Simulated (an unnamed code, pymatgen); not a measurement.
**YTl₂Ge₂: diffraction from a script**

Wanted: positions, intensities and indices of the lines of YTl2Ge2. The structure is made up (other elements in a known structure type) and was relaxed with DFT (PBEsol) in that symmetry; it need not be stable.

Library: pymatgen 2026.9.24; kinematic powder neutron diffraction, constant wavelength, bound coherent scattering lengths of natural elements, Lorentz factor 1/(sin² θ cos θ), nuclear scattering alone.

## Run 1: neutrons of λ = 1.494 Å

Contents of POSCAR:

```
sample
1.0
    4.1925905000     0.0000000000     0.0000000000
    0.0000000000     4.1925905000     0.0000000000
    0.0000000000     0.0000000000    14.3552892400
Tl Y Ge
4 2 4
Direct
0.00000000 0.50000000 0.25000000
0.50000000 0.00000000 0.25000000
0.50000000 0.00000000 0.75000000
0.00000000 0.50000000 0.75000000
0.00000000 0.00000000 0.00000000
0.50000000 0.50000000 0.50000000
0.00000000 0.00000000 0.41559000
0.50000000 0.50000000 0.08441000
0.50000000 0.50000000 0.91559000
0.00000000 0.00000000 0.58441000
```

run.py:

```python
from pymatgen.analysis.diffraction.neutron import NDCalculator
from pymatgen.core import Structure

s = Structure.from_file("POSCAR")
print(s.composition.formula, "|", len(s), "sites | density %.3f g/cm^3" % s.density)
calc = NDCalculator(wavelength=1.494, debye_waller_factors={"Tl": 0.14, "Y": 0.21, "Ge": 0.25})
pat = calc.get_pattern(s, two_theta_range=(5, 80))
from math import pi
print("  2theta        Q        d        I  hkl")
for tt, d, i, hkls in zip(pat.x, pat.d_hkls, pat.y, pat.hkls):
    if i >= 1:
        print(f"{tt:8.3f} {2 * pi / d:8.4f} {d:8.4f} {i:8.2f}  " + " ".join("(" + " ".join(map(str, h["hkl"])) + ")x%d" % h["multiplicity"] for h in hkls))
```

```console
$ python run.py
```

```text
Y2 Tl4 Ge4 | 10 sites | density 8.462 g/cm^3
  2theta        Q        d        I  hkl
  21.394   1.5612   4.0245     7.76  (1 0 1)x8
  24.027   1.7508   3.5888    10.74  (0 0 4)x2
  27.406   1.9925   3.1534     7.74  (1 0 3)x8
  29.189   2.1194   2.9646     2.23  (1 1 0)x4
  31.640   2.2931   2.7401   100.00  (1 1 2)x8
  36.386   2.6261   2.3925    11.87  (0 0 6)x2
  36.763   2.6524   2.3689    33.38  (1 0 5)x8
  38.152   2.7490   2.2856    21.49  (1 1 4)x8
  41.752   2.9973   2.0963    46.73  (2 0 0)x4
  47.308   3.3747   1.8619     3.54  (1 1 6)x8
  47.380   3.3795   1.8592     3.43  (2 1 1)x16
  47.845   3.4107   1.8422    19.44  (1 0 7)x8
  48.747   3.4711   1.8101    11.58  (2 0 4)x8
  49.201   3.5015   1.7944     3.25  (0 0 8)x2
  50.668   3.5991   1.7457     4.98  (2 1 3)x16
  56.559   3.9850   1.5767    21.76  (2 0 6)x8
  56.828   4.0024   1.5699    30.80  (2 1 5)x16
  58.236   4.0930   1.5351     9.04  (1 1 8)x8
  60.142   4.2147   1.4908     1.31  (1 0 9)x8
  60.523   4.2388   1.4823    24.72  (2 2 0)x4
  64.965   4.5172   1.3910     1.01  (3 0 1)x8
  65.343   4.5406   1.3838    23.19  (2 1 7)x16
  66.082   4.5861   1.3700     7.12  (2 2 4)x8
  66.457   4.6092   1.3632     8.05  (2 0 8)x8
  67.676   4.6837   1.3415     1.56  (3 0 3)x8
  69.914   4.8193   1.3038    50.99  (3 1 2)x16
  70.643   4.8630   1.2920    26.85  (1 1 10)x8
  72.715   4.9864   1.2601    14.88  (2 2 6)x8
  72.950   5.0003   1.2566    10.50  (3 0 5)x8
  73.667   5.0425   1.2461     1.01  (1 0 11)x8
  73.832   5.0522   1.2437    14.50  (3 1 4)x16
  75.884   5.1718   1.2149     1.86  (2 1 9)x16
  77.282   5.2523   1.1963     8.67  (0 0 12)x2
```

Time and hardware: 1.6 s on 4 threads of Intel(R) Xeon(R) Platinum 8375C CPU @ 2.90GHz (Ice Lake), with other jobs on the host, peak memory 0.16 GiB.

33 lines are printed; the strongest is 112 at 31.64° (d = 2.740 Å).

**Reading.** The cell of run 1 is tetragonal, I4/mmm. All indices obey h+k+l=2n, so the lattice is body-centred (I). The space group sets no further condition on zones or rows. Absences alone leave I4, I-4, I4/m, I422, I4mm, I-4m2, I-42m and I4/mmm; intensities must choose among them.

[Logs are printed without paths, hosts, clocks, repeated set-up lines and the standing remarks that a program may print on its own settings, such as how far it seeks lower states.]

[A formula made up here can match a known compound.]
